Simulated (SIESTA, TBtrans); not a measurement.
## Green-function transport: 1 layer of Au in Rh(111), on the host's in-plane sites, first of a series

Aim: the trend of the conductance over a series that starts from 1 layer of Au in Rh(111), on the host's in-plane sites. The current runs along the third cell vector; the first and last atoms are layers of the leads.

Program: SIESTA 5.4.2 and TBtrans 5.4.2. Level of theory: PBEsol, numerical atomic orbitals (DZP), PseudoDojo norm-conserving files converted to PSML; Green functions with half-infinite leads, in the first sound run; inputs show where later runs differ. Results are calculated unless marked as measured.

## 1. Set-up

The cell holds 15 atoms: 14 Rh and 1 Au. Its edges and angles: a = 2.708 Å, b = 2.708 Å, c = 33.811 Å, α = 90.0°, β = 90.0°, γ = 60.0°. Regions: left electrode layer, 3 atoms (3 Rh); scattering region, 9 atoms (8 Rh and 1 Au); right electrode layer, 3 atoms (3 Rh). The structure's axis is c.

As a file:

```xyz
15
Lattice="2.7082 0.0000 0.0000 1.3541 2.3454 0.0000 0.0000 0.0000 33.8115" Properties=species:S:1:pos:R:3 pbc="T T T"
Rh    0.0000    0.0000    1.1056
Rh    1.3541    0.7818    3.3169
Rh    2.7082    1.5636    5.5281
Rh    0.0000    0.0000    7.7394
Rh    1.3541    0.7818    9.9506
Rh    2.7082    1.5636   12.1619
Au    0.0000    0.0000   14.6945
Rh    1.3541    0.7818   17.2271
Rh    2.7082    1.5636   19.4384
Rh    0.0000    0.0000   21.6496
Rh    1.3541    0.7818   23.8609
Rh    2.7082    1.5636   26.0721
Rh    0.0000    0.0000   28.2834
Rh    1.3541    0.7818   30.4946
Rh    2.7082    1.5636   32.7059
```

## 2. Bulk run of the lead

The half-infinite leads enter through self-energies, which come from the Hamiltonian of one bulk principal layer. This run also gives the lead's Fermi level, to which the junction is matched.

Contents of ELEC.fdf:

```
SystemLabel ELEC
NumberOfAtoms 3
NumberOfSpecies 2
%block ChemicalSpeciesLabel
  1 45 Rh
  2 79 Au
%endblock ChemicalSpeciesLabel
LatticeConstant 1.0 Ang
%block LatticeVectors
  2.708219 0.000000 0.000000
  1.354109 2.345386 0.000000
  0.000000 0.000000 6.633755
%endblock LatticeVectors
AtomicCoordinatesFormat Ang
%block AtomicCoordinatesAndAtomicSpecies
  0.000000 0.000000 1.105626 1
  1.354109 0.781795 3.316877 1
  2.708219 1.563591 5.528129 1
%endblock AtomicCoordinatesAndAtomicSpecies
XC.Functional GGA
XC.Authors PBEsol
PAO.BasisSize DZP
PAO.EnergyShift 0.01 Ry
PAO.SplitNorm 0.15
Mesh.Cutoff 300 Ry
ElectronicTemperature 300 K
Spin non-polarized
MaxSCFIterations 200
SCF.MustConverge true
SCF.DM.Tolerance 0.0001
SCF.H.Tolerance 0.001 eV
SCF.Mixer.Method Pulay
SCF.Mixer.Weight 0.05
SCF.Mixer.History 10
WriteMullikenPop 1
%block kgrid.MonkhorstPack
  10 0 0 0.0
  0 10 0 0.0
  0 0 14 0.0
%endblock kgrid.MonkhorstPack
Diag.ParallelOverK true
TS.HS.Save true
TS.DE.Save true
```

Command:

```console
$ OMP_NUM_THREADS=1 mpirun -n 4 siesta ELEC.fdf > s0.lead.out
```

Log:

```text
[set-up: chosen lines alone; mixer, timer, moment and ruler lines and repeats of a warning are left out throughout]
                           *  WELCOME TO SIESTA  *
reinit: Reading from file ELEC.fdf
reinit: System Label: ELEC
Semicore shell(s) with  8 electrons included in the valence for Rh
Semicore shell(s) with  8 electrons included in the valence for Au
%block PAO.Basis                 # Define Basis set
# WARNING: This information might be incomplete!
Rh                    5                    # Species label, number of l-shells
 n=4   0   1                         # n, l, Nzeta
   2.641
   1.000
 n=5   0   2                         # n, l, Nzeta
   7.239      5.349
   1.000      1.000
 n=4   1   1                         # n, l, Nzeta
   2.985
   1.000
 n=5   1   1                         # n, l, Nzeta
   7.239
   1.000
 n=4   2   2                         # n, l, Nzeta
   4.772      3.176
   1.000      1.000
Au                    5                    # Species label, number of l-shells
 n=5   0   1                         # n, l, Nzeta
   2.437
   1.000
 n=6   0   2                         # n, l, Nzeta
   6.081      4.409
   1.000      1.000
 n=5   1   1                         # n, l, Nzeta
   2.873
   1.000
 n=6   1   1                         # n, l, Nzeta
   6.081
   1.000
 n=5   2   2                         # n, l, Nzeta
   4.658      3.122
   1.000      1.000
%endblock PAO.Basis
siesta: System type = bulk
initatomlists: Number of atoms, orbitals, and projectors:      3    57    54
redata: Spin configuration                          = none
redata: Mesh Cutoff                                 =   300.0000 Ry
redata: Max. number of SCF Iter                     =      200
Total number of electrons:    51.000000
siesta: k-grid: Number of k-points = 760
Attempting to read DM from file... Failed...
InitMesh: MESH = 30 x 30 x 72 = 64800
InitMesh: Mesh cutoff (required, used) =   300.000   325.573 Ry
[...]
iscf     Eharris(eV)        E_KS(eV)     FreeEng(eV)     dDmax    Ef(eV) dHmax(eV)
   scf:    1    -9528.626996    -9557.047100    -9557.053656  0.525418 -0.679247  9.878751
   scf:    2    -9560.733964    -9558.922101    -9558.929076  0.078657 -0.972785  8.770148
   scf:    3    -9568.675695    -9565.933976    -9565.942861  0.547228 -3.334618  0.237919
   scf:    4    -9565.927891    -9565.937941    -9565.946725  0.027499 -3.204127  0.270367
   scf:    5    -9565.945152    -9565.942091    -9565.950914  0.009515 -3.289872  0.079179
   scf:    6    -9565.942904    -9565.942576    -9565.951413  0.002865 -3.303018  0.026006
   scf:    7    -9565.942635    -9565.942612    -9565.951454  0.000833 -3.308921  0.009027
   scf:    8    -9565.942522    -9565.942582    -9565.951432  0.001314 -3.318386  0.018178
   scf:    9    -9565.942521    -9565.942553    -9565.951406  0.000395 -3.320736  0.025622
mix: Pulay -- inversion failed, > SVD [rank/size] 3 / 8
   scf:   10    -9565.942642    -9565.942605    -9565.951454  0.000905 -3.315874  0.008188
   scf:   11    -9565.942614    -9565.942610    -9565.951457  0.000182 -3.314336  0.004349
   scf:   12    -9565.942615    -9565.942613    -9565.951458  0.000198 -3.312726  0.000468
   scf:   13    -9565.942616    -9565.942614    -9565.951459  0.000074 -3.312617  0.000027
SCF Convergence by DM+H criterion
max |DM_out - DM_in|         :     0.0000738395
max |H_out - H_in|      (eV) :     0.0000271568
SCF cycle converged after 13 iterations
[...]
siesta: E_KS(eV) =            -9565.9426
[...]
Max    0.000006    constrained
[...]
siesta: Final energy (eV):
siesta:  Band Struct. =   -1563.942496
siesta:       Kinetic =    3153.916225
siesta:       Hartree =    1559.883732
siesta:         Edftu =       0.000000
siesta:       Eso     =       0.000000
siesta:    Ext. field =       0.000000
siesta:         Exch. =   -1432.615736
siesta:         Corr. =    -100.378571
siesta:     Bulk bias =       0.000000
siesta:   Exch.-corr. =   -1532.994307
siesta:  Ion-electron =   -6561.288477
siesta:       Ion-ion =   -6185.459787
siesta:       Ekinion =       0.000000
siesta: D3 dispersion =       0.000000
siesta:         Total =   -9565.942614
siesta:         Fermi =      -3.312617
[...]
WARNING: BASIS_ENTHALPY and BASIS_HARRIS_ENTHALPY files are deprecated. They will be removed in future releases.
[...]
Mulliken Atomic Populations:
Atom #   charge [q] valence [e]  Species
     1    -0.000000   17.000000  Rh
     2     0.000000   17.000000  Rh
     3    -0.000000   17.000000  Rh
--------------------
 Total    -0.000000
[...]
Job completed
Job completed
```

Wall time 15 s (4 MPI ranks of Arm Neoverse V1, shared host); peak memory 0.76 GiB.

Numbers from this step:

```
free energy                                    : -9565.9515 eV
Fermi energy                                   : -3.313 eV
orbitals                                       : 57
largest coupling past the next principal layer : 0 eV
```

SIESTA lists orbital radii in bohr. The longest on the lead's atoms, 7.24 bohr, is 3.83 Å, so two such orbitals overlap up to 7.66 Å; the nearest atoms of layers two apart are 8.98 Å apart. The projectors of the pseudopotentials let the Hamiltonian reach a little farther than the overlap.

A principal layer may touch only the next one. The stored Hamiltonian has no element past the next layer.

## 3. The junction at zero bias, 15 atoms, case layers 1

This step: PBEsol, numerical atomic orbitals (DZP), PseudoDojo norm-conserving files converted to PSML; periodic run of the junction (SIESTA 5.4.2).

The junction runs as a periodic cell, and its Hamiltonian is saved for the transmission.

Contents of DEV.fdf:

```
SystemLabel DEV
NumberOfAtoms 15
NumberOfSpecies 2
%block ChemicalSpeciesLabel
  1 45 Rh
  2 79 Au
%endblock ChemicalSpeciesLabel
LatticeConstant 1.0 Ang
%block LatticeVectors
  2.708219 0.000000 0.000000
  1.354109 2.345386 0.000000
  0.000000 0.000000 33.811495
%endblock LatticeVectors
AtomicCoordinatesFormat Ang
%block AtomicCoordinatesAndAtomicSpecies
  0.000000 0.000000 1.105626 1
  1.354109 0.781795 3.316877 1
  2.708219 1.563591 5.528129 1
  0.000000 0.000000 7.739380 1
  1.354109 0.781795 9.950632 1
  2.708219 1.563591 12.161883 1
  0.000000 0.000000 14.694496 2
  1.354109 0.781795 17.227109 1
  2.708219 1.563591 19.438360 1
  0.000000 0.000000 21.649612 1
  1.354109 0.781795 23.860863 1
  2.708219 1.563591 26.072115 1
  0.000000 0.000000 28.283366 1
  1.354109 0.781795 30.494618 1
  2.708219 1.563591 32.705870 1
%endblock AtomicCoordinatesAndAtomicSpecies
XC.Functional GGA
XC.Authors PBEsol
PAO.BasisSize DZP
PAO.EnergyShift 0.01 Ry
PAO.SplitNorm 0.15
Mesh.Cutoff 300 Ry
ElectronicTemperature 300 K
Spin non-polarized
MaxSCFIterations 200
SCF.MustConverge true
SCF.DM.Tolerance 0.0001
SCF.H.Tolerance 0.001 eV
SCF.Mixer.Method Pulay
SCF.Mixer.Weight 0.05
SCF.Mixer.History 10
WriteMullikenPop 1
%block kgrid.MonkhorstPack
  10 0 0 0.0
  0 10 0 0.0
  0 0 2 0.0
%endblock kgrid.MonkhorstPack
%block TS.Elecs
  Left
  Right
%endblock TS.Elecs
%block TS.Elec.Left
  HS ELEC.TSHS
  DM-init bulk
  chemical-potential Left
  semi-inf-direction -A3
  electrode-position 1
  bulk true
  Eta 0.0001 eV
  Out-of-core true
  tbt.Out-of-core false
%endblock TS.Elec.Left
%block TS.Elec.Right
  HS ELEC.TSHS
  DM-init bulk
  chemical-potential Right
  semi-inf-direction +A3
  electrode-position end -1
  bulk true
  Eta 0.0001 eV
  Out-of-core true
  tbt.Out-of-core false
%endblock TS.Elec.Right
%block TS.ChemPots
  Left
  Right
%endblock TS.ChemPots
%block TS.ChemPot.Left
  mu V/2
  contour.eq
    begin
      C-Left
      T-Left
    end
%endblock TS.ChemPot.Left
%block TS.Contour.C-Left
  part circle
  from -130.0 eV + V/2 to -10 kT + V/2
  points 40
  method g-legendre
%endblock TS.Contour.C-Left
%block TS.Contour.T-Left
  part tail
  from prev to inf
  points 10
  method g-fermi
%endblock TS.Contour.T-Left
%block TS.ChemPot.Right
  mu -V/2
  contour.eq
    begin
      C-Right
      T-Right
    end
%endblock TS.ChemPot.Right
%block TS.Contour.C-Right
  part circle
  from -130.0 eV - V/2 to -10 kT - V/2
  points 40
  method g-legendre
%endblock TS.Contour.C-Right
%block TS.Contour.T-Right
  part tail
  from prev to inf
  points 10
  method g-fermi
%endblock TS.Contour.T-Right
TS.Elecs.Neglect.Principal true
TS.Contours.Eq.Pole 2.5 eV
%block TS.Contours.nEq
  neq
%endblock TS.Contours.nEq
%block TS.Contour.nEq.neq
  part line
  from -|V|/2 - 5 kT to |V|/2 + 5 kT
  delta 0.02 eV
  method mid-rule
%endblock TS.Contour.nEq.neq
Diag.ParallelOverK true
SaveElectrostaticPotential true
DM.UseSaveDM true
SolutionMethod diagon
TS.HS.Save true
```

Command:

```console
$ OMP_NUM_THREADS=1 mpirun -n 4 siesta DEV.fdf > s0.scf0.out
```

Log:

```text
[set-up: chosen lines alone; mixer, timer, moment and ruler lines and repeats of a warning are left out throughout]
                           *  WELCOME TO SIESTA  *
reinit: Reading from file DEV.fdf
reinit: System Label: DEV
Semicore shell(s) with  8 electrons included in the valence for Rh
Semicore shell(s) with  8 electrons included in the valence for Au
# WARNING: This information might be incomplete!
siesta: System type = bulk
initatomlists: Number of atoms, orbitals, and projectors:     15   285   277
redata: Spin configuration                          = none
redata: Mesh Cutoff                                 =   300.0000 Ry
redata: Max. number of SCF Iter                     =      200
Total number of electrons:   257.000000
siesta: k-grid: Number of k-points = 116
Attempting to read DM from file... Failed...
InitMesh: MESH = 30 x 30 x 360 = 324000
InitMesh: Mesh cutoff (required, used) =   300.000   313.313 Ry
[...]
iscf     Eharris(eV)        E_KS(eV)     FreeEng(eV)     dDmax    Ef(eV) dHmax(eV)
   scf:    1   -48315.350955   -48555.172817   -48555.212327  1.565008 -0.610389101.881880
   scf:    2   -30699.254299   -42888.672676   -42888.711733  0.817760 -0.603093751.440534
   scf:    3   -48340.506982   -48526.486551   -48526.521451  0.816871 -0.917547 53.044838
   scf:    4   -48608.579578   -48612.068017   -48612.099373  0.181100 -0.967133 28.002938
   scf:    5   -48625.463337   -48621.257613   -48621.291429  0.097847 -1.120900 13.291895
   scf:    6   -48633.064177   -48628.979771   -48629.017350  0.122087 -1.441769 18.627790
   scf:    7   -48625.944378   -48629.657640   -48629.695370  0.032672 -1.495199 19.760657
   scf:    8   -48658.266313   -48646.576948   -48646.616339  0.272751 -2.387729  5.728680
   scf:    9   -48650.065498   -48649.786551   -48649.828543  0.184185 -3.059494  6.945586
   scf:   10   -48650.630490   -48650.742750   -48650.784835  0.028914 -3.125576  2.234579
   scf:   11   -48650.430275   -48650.714144   -48650.756108  0.013067 -3.163077  3.492280
   scf:   12   -48650.816424   -48650.808236   -48650.850328  0.006696 -3.168776  0.429441
   scf:   13   -48650.806757   -48650.808232   -48650.850306  0.001186 -3.169930  0.602454
   scf:   14   -48650.809646   -48650.809162   -48650.851234  0.000776 -3.172197  0.503780
   scf:   15   -48650.811185   -48650.810948   -48650.852998  0.000937 -3.176425  0.097590
   scf:   16   -48650.811442   -48650.811259   -48650.853337  0.000483 -3.178612  0.106479
   scf:   17   -48650.811525   -48650.811443   -48650.853518  0.000440 -3.180487  0.131604
   scf:   18   -48650.811117   -48650.811473   -48650.853560  0.000702 -3.182635  0.210276
   scf:   19   -48650.812926   -48650.812388   -48650.854494  0.001625 -3.185603  0.120675
   scf:   20   -48650.813466   -48650.813114   -48650.855279  0.004983 -3.193712  0.041094
   scf:   21   -48650.812974   -48650.813078   -48650.855249  0.000395 -3.195204  0.065009
   scf:   22   -48650.813075   -48650.813103   -48650.855281  0.000508 -3.196105  0.048083
   scf:   23   -48650.813151   -48650.813134   -48650.855310  0.000362 -3.196156  0.019081
   scf:   24   -48650.813137   -48650.813139   -48650.855321  0.000204 -3.196973  0.029022
   scf:   25   -48650.813149   -48650.813147   -48650.855336  0.000238 -3.197893  0.030366
   scf:   26   -48650.813159   -48650.813171   -48650.855371  0.001447 -3.199533  0.021749
   scf:   27   -48650.813171   -48650.813173   -48650.855374  0.000249 -3.199726  0.003160
   scf:   28   -48650.813172   -48650.813173   -48650.855374  0.000022 -3.199730  0.004640
   scf:   29   -48650.813173   -48650.813173   -48650.855375  0.000018 -3.199808  0.005343
   scf:   30   -48650.813173   -48650.813173   -48650.855375  0.000023 -3.199862  0.004834
   scf:   31   -48650.813176   -48650.813175   -48650.855376  0.000041 -3.199909  0.003922
   scf:   32   -48650.813179   -48650.813177   -48650.855377  0.000113 -3.200195  0.001204
   scf:   33   -48650.813178   -48650.813178   -48650.855377  0.000010 -3.200162  0.001259
   scf:   34   -48650.813178   -48650.813178   -48650.855377  0.000011 -3.200205  0.000975
SCF Convergence by DM+H criterion
max |DM_out - DM_in|         :     0.0000109788
max |H_out - H_in|      (eV) :     0.0009747823
SCF cycle converged after 34 iterations
[...]
siesta: E_KS(eV) =           -48650.8132
[...]
Max    0.249407    constrained
[...]
siesta: Final energy (eV):
siesta:  Band Struct. =   -7923.164356
siesta:       Kinetic =   15874.586684
siesta:       Hartree =    8284.741748
siesta:         Edftu =       0.000000
siesta:       Eso     =       0.000000
siesta:    Ext. field =       0.000000
siesta:         Exch. =   -7324.699141
siesta:         Corr. =    -512.096330
siesta:     Bulk bias =       0.000000
siesta:   Exch.-corr. =   -7836.795471
siesta:  Ion-electron =  -33905.030723
siesta:       Ion-ion =  -31068.315415
siesta:       Ekinion =       0.000000
siesta: D3 dispersion =       0.000000
siesta:         Total =  -48650.813178
siesta:         Fermi =      -3.200205
siesta: Atomic forces (eV/Ang):
siesta:      1    0.000002    0.000001    0.000548
siesta:      2   -0.000004   -0.000002   -0.028822
siesta:      3   -0.000003   -0.000002   -0.008828
siesta:      4    0.000003    0.000001    0.078212
siesta:      5    0.000007    0.000005    0.249116
siesta:      6   -0.000027   -0.000016    0.083491
siesta:      7    0.000000    0.000000   -0.003558
siesta:      8    0.000027    0.000016   -0.084335
siesta:      9   -0.000006   -0.000005   -0.249407
siesta:     10   -0.000003   -0.000001   -0.077686
siesta:     11    0.000002    0.000002    0.003625
siesta:     12    0.000004    0.000002    0.025541
siesta:     13   -0.000002   -0.000001    0.003190
siesta:     14    0.000000    0.000001    0.001595
siesta:     15   -0.000000   -0.000001    0.002844
siesta: ----------------------------------------
siesta:    Tot    0.000002    0.000000   -0.004474
[...]
WARNING: BASIS_ENTHALPY and BASIS_HARRIS_ENTHALPY files are deprecated. They will be removed in future releases.
[...]
Mulliken Atomic Populations:
Atom #   charge [q] valence [e]  Species
     1     0.000538   16.999462  Rh
     2    -0.000315   17.000315  Rh
     3     0.000816   16.999184  Rh
     4     0.001138   16.998862  Rh
     5    -0.012576   17.012576  Rh
     6     0.010782   16.989218  Rh
     7    -0.000365   19.000365  Au
     8     0.010790   16.989210  Rh
     9    -0.012566   17.012566  Rh
    10     0.001107   16.998893  Rh
    11     0.000853   16.999147  Rh
    12    -0.000368   17.000368  Rh
    13     0.000600   16.999400  Rh
    14    -0.000297   17.000297  Rh
    15    -0.000136   17.000136  Rh
--------------------
 Total    -0.000000
[...]
Job completed
Job completed
```

Wall time 2.2 min (4 MPI ranks); peak memory 1 GiB.

Numbers from this step:

```yaml
free_energy: -48650.8554 eV
fermi_energy: -3.200 eV
orbitals: 285
lead_step: -0.001275 eV
```

This run is periodic; the leads' self-energies come in only at the next step. Counted from each run's Fermi level, the end layer's on-site energies lie 0.0013 eV from those of the bulk electrode, a small step on average.

(Continued in part 2 of 3.)

[Logs are printed without paths, hosts, clocks, repeated set-up lines and the standing remarks that a program may print on its own settings, such as how far it seeks lower states.]

[Hosts, paths, dates, database ids (printed as entryN), source tags and the programs' standing remarks are cut or masked in the printed files.]

[The hand estimate by Mott's formula is printed only where it lies within 25 % of the full integral.]
